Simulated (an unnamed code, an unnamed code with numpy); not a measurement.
# CsKH2 (invented, alpha-NaFeO2 type): doping and the phonons, part 3 of 3

Wanted: phonon shifts of CsKH2 (invented, alpha-NaFeO2 type) against carrier density. The cell was relaxed beforehand at this level; its volume lies 3.5 % under that of the starting entry.

unnamed code; DFT LDA, scalar-relativistic, plane waves, PAW.

So far. Step 9 (Ground state, charge 0 e/cell): At this level the gap is 2.08 eV on the k-mesh of the self-consistent run, which can miss the band edges. The relaxed cell has a = 4.048, c = 20.426 Å (conventional setting).

### Step 14. Phonons, charge 0.16 e/cell

Contents of input.yaml:

```yaml
crystal:
  lattice:
    - [2.0240501792, 1.1685859158, 6.8085126083]
    - [-2.0240501792, 1.1685859158, 6.8085126083]
    - [0.0, -2.3371718317, 6.8085126083]
  atoms:
    - { symbol: K, position: [1.0, 0.0, 0.0] }
    - { symbol: Cs, position: [0.5, 0.5, 0.5] }
    - { symbol: H, position: [0.2593436373, 0.2593436373, 0.2593436373] }
    - { symbol: H, position: [0.7406563627, 0.7406563627, 0.7406563627] }
total_charge: 0.16
kpoints:
  mp_grid: { grid: [9, 9, 9] }
hamiltonian:
  xc: lda
scf:
  occupations: { method: fermi_dirac, width: 0.05 }
  n_extra_bands: 10
output:
  eigenvalues: true
phonons:
  method: dfpt
```

Command:

```console
$ dft run input.yaml --threads 4 --pin off --max-ram 8192MiB --backend cpu --events-out ev --progress --plain --runs-dir out
```

Numbers of over 12 decimals in the logs are rounded to 6 here.

The program printed:

```text
[...]
Crystal: 4 atoms, lattice volume = 96.624 Å³
Basis set: ecut = 420 eV, 1895 PW (Γ), exchange–correlation on 100×100×100 points (8 copies of the dense FFT grid, shifted against one another)
Bands: 20, of which v1, the nominal top of the filled ones, is band 10 counted from 1 (9 counted from 0)
Symmetry: 12 space group operations
k-points: 205 of 729 (irreducible under 2 space group operations, time reversal used)
[...]
k-point 1: bands = [... 6 lower, -4.3159, -4.1497, 1.2947, 3.2651, 5.9697, 8.2918, 8.9499, 9.5792, ... 6 higher]
  k-point 2: bands = [... 6 lower, -4.7622, -4.2485, 1.7756, 2.9981, 6.5524, 7.8069, 8.5894, 9.2080, ... 6 higher]
  k-point 204: bands = [... 6 lower, -4.3123, -4.1503, 2.1238, 2.2969, 6.8838, 7.9863, 8.3676, 9.1279, ... 6 higher]
[...]
ASR residual: 6.571e-5 → 0.000e0 eV/Å²; symmetrization residual: 7.324e-7 eV/Å²
  ASR residual per site (eV/Å²): 6.57e-5 5.19e-6 6.48e-7 6.48e-7
[...]
[key lines of the parts left out:]
SCF converged after 11 iterations
Free energy (F): -7033.750365 eV
Fermi energy:    3.142437 eV
```

Elapsed: 78 s, on 4 threads of Intel Xeon Platinum 8259CL at 2.50GHz (Skylake/Cascade Lake), shared host; peak memory 1.4 GiB.

### Step 15. Ground state, charge 0.4 e/cell

Edit input.yaml of step 14 so:

```diff
@@ -10,3 +10,3 @@
     - { symbol: H, position: [0.7406563627, 0.7406563627, 0.7406563627] }
-total_charge: 0.16
+total_charge: 0.4
 kpoints:
@@ -19,4 +19,5 @@
 output:
+  forces: true
+  stress: true
   eigenvalues: true
-phonons:
-  method: dfpt
+  populations: true
```

The program printed:

```text
[...]
Crystal: 4 atoms, lattice volume = 96.624 Å³
Basis set: ecut = 420 eV, 1895 PW (Γ), FFT grids on a1−a3, a2−a3, a3
Bands: 20, of which v1, the nominal top of the filled ones, is band 10 counted from 1 (9 counted from 0)
Symmetry: 12 space group operations
[...]
k-points: 85 of 729
[...]
k-point 2: bands = [... 6 lower, -4.6632, -4.1364, 1.6952, 2.8672, 6.6637, 7.9131, 8.6352, 9.2733, ... 6 higher]
  k-point 84: bands = [... 6 lower, -4.2007, -4.0384, 2.0378, 2.2069, 6.9823, 8.0378, 8.4705, 9.1980, ... 6 higher]
--- Löwdin populations: 4 sites ---
  site symbol       q [e]
     0      K      8.3541
     1     Cs      8.2335
     2      H      1.4447
     3      H      1.4447
  spilling = 0.006274 (of n_electrons = 19.600000)
[key lines of the parts left out:]
SCF converged after 8 iterations
Free energy (F): -7034.473717 eV
Fermi energy:    2.897683 eV
P = ⅓ Tr σ = 2.1936 GPa (21.936 kbar)
```

Elapsed: 2.8 s, on 4 threads; peak memory 0.52 GiB; 9.4 s of CPU time.

### Step 16. Phonons, charge 0.4 e/cell

Edit input.yaml of step 15 so:

```diff
@@ -19,5 +19,4 @@
 output:
-  forces: true
-  stress: true
   eigenvalues: true
-  populations: true
+phonons:
+  method: dfpt
```

The program printed:

```text
[...]
Crystal: 4 atoms, lattice volume = 96.624 Å³
Basis set: ecut = 420 eV, 1895 PW (Γ), exchange–correlation on 100×100×100 points (8 copies of the dense FFT grid, shifted against one another)
Bands: 20, of which v1, the nominal top of the filled ones, is band 10 counted from 1 (9 counted from 0)
Symmetry: 12 space group operations
k-points: 205 of 729 (irreducible under 2 space group operations, time reversal used)
[...]
k-point 1: bands = [... 6 lower, -4.2046, -4.0379, 1.2268, 3.1290, 6.0778, 8.4089, 9.0529, 9.6404, ... 6 higher]
  k-point 2: bands = [... 6 lower, -4.6633, -4.1365, 1.6952, 2.8672, 6.6636, 7.9131, 8.6352, 9.2734, ... 6 higher]
  k-point 204: bands = [... 6 lower, -4.2008, -4.0385, 2.0379, 2.2069, 6.9822, 8.0378, 8.4704, 9.1980, ... 6 higher]
[...]
ASR residual: 1.134e-5 → 0.000e0 eV/Å²; symmetrization residual: 6.494e-7 eV/Å²
  ASR residual per site (eV/Å²): 1.13e-5 6.77e-6 2.07e-6 2.07e-6
[...]
[key lines of the parts left out:]
SCF converged after 12 iterations
Free energy (F): -7034.473718 eV
Fermi energy:    2.897682 eV
```

The job ended after 77 s (4 threads; peak memory 1.4 GiB; 4.8 min of CPU time).

### Step 17. The series

This step: DFT LDA, scalar-relativistic, plane waves, PAW (unnamed code with numpy post-processing).

At the cell of the ground state; adiabatic phonons, no LO-TO term. Series, by row:

```tsv
cell charge x on a uniform background (positive: holes) (e/cell)	carriers (cm^-3)	pressure change (GPa)	gap between the band sets (eV)	Fermi level - valence top (eV)	largest force component (eV/Å)	highest Γ mode (cm⁻¹)	lowest optical Γ mode (cm⁻¹)	lowest mode off Γ (cm⁻¹)
-0.4	4.14e21	-2.453	2.135	2.692	0.1055	717.8	69	-
-0.16	1.66e21	-1.043	2.1	2.398	0.0437	755.2	67.3	-
-0.04	4.14e20	-0.273	2.083	2.138	0.0114	768.9	65.6	-
0	0	0	2.078	-	1.00e-4	773	64.8	-
0.04	4.14e20	0.195	2.118	-0.1352	6.00e-4	760.3	65	-
0.16	1.66e21	0.827	2.24	-0.2567	0.0042	725.6	65.8	-
0.4	4.14e21	2.196	2.49	-0.362	0.0143	649.3	66.5	-
```

Frequency against cell charge x on a uniform background (positive: holes):

```tsv
cell charge x on a uniform background (positive: holes) (e/cell)	highest Γ mode (cm⁻¹)	lowest optical Γ mode (cm⁻¹)
-0.400	718	69
-0.160	755	67.3
-0.040	769	65.6
0.000	773	64.8
0.040	760	65
0.160	726	65.8
0.400	649	66.5
```

### Step 18. Summary of results

| Item | Value |
| --- | --- |
| cell charge x on a uniform background (positive: holes) (e/cell), first and last | -0.4 and 0.4 |
| pressure change (GPa), first and last | -2.453 and 2.196 |
| gap between the band sets (eV), first and last | 2.135 and 2.490 |
| Fermi level - valence top (eV), first and last | 2.692 and -0.362 |
| largest force component (eV/Å), first and last | 0.1055 and 0.0143 |
| highest Γ mode (cm⁻¹), first and last | 717.8 and 649.3 |
| lowest optical Γ mode (cm⁻¹), first and last | 69 and 66.5 |

With electrons at 4.1e21 cm⁻³ the highest zone-centre frequency falls by 7.1 %. With holes at 4.1e21 cm⁻³ the highest zone-centre frequency falls by 16.0 %. The highest zone-centre frequency goes from 773 to 649 cm⁻¹ at the last point. Frequencies are ranked by size, not followed by pattern, so where modes cross a single mode can soften far more than these figures show. In the members of the series only the zone centre was solved for the phonons. The ions stay at the places of the neutral crystal. The added charge is neutralised by a uniform background, so no dopant atoms are present, and the pressure of such a cell depends on that convention. Spin–orbit coupling is left out, which can shift and split bands of the heavier elements. The structure was built on a prototype and is not known to exist; its stability against other structures was not tested.

[Launcher and loader lines and one remark on files are left out of these logs.]

[Logs are printed without paths, hosts, clocks, repeated set-up lines and the standing remarks that a program may print on its own settings, such as how far it seeks lower states.]

[Hosts, paths, dates, database ids (printed as entryN), source tags and the programs' standing remarks are cut or masked in the printed files.]
